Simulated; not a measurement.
Rows from a G0W0 calculation on BP (honeycomb multilayer) (G0W0 on PBE, plane waves, PAW; PAW set soft_1; 6×6×1 mesh, 327 empty bands, screening to 65 eV, PAW set soft_1 files), in eV. Spin-orbit coupling is left out.

| row | k | band | start | Σx | Σc at the solution | Vxc |
| --- | --- | --- | --- | --- | --- | --- |
| A | (0.333, 0.333, 0.000) | v1 | -5.267 | -13.104 | 0.520 | -12.367 |
| B | (0.333, 0.333, 0.000) | c1 | -4.123 | -8.181 | -2.987 | -11.497 |

**Question.** Work out each quasiparticle level and how far it moved.

The quasiparticle equation reads E = start + Σx + Σc(E) − Vxc.

| row | E (eV) | shift (eV) |
| --- | --- | --- |
| A | -5.485 | −0.217 |
| B | -3.795 | +0.328 |

Limits: not at the basis limit; coarse mesh for a sheet.

Measured cost: 25 s on 8 threads of Arm Neoverse V1, shared host (G0W0, PBE, BP, 4 atoms, k-mesh 6×6×1, cutoff 420 eV, 327 empty bands, screening cutoff 65 eV, contour deformation).

[Runs of the session that timed out or met a known fault of the program may be left out.]

[Cells called generated may have been cut or substituted from an entry of the Crystallography Open Database or the Materials Project.]

[Hosts, paths, dates, database ids (printed as entryN), source tags and the programs' standing remarks are cut or masked in the printed files.]
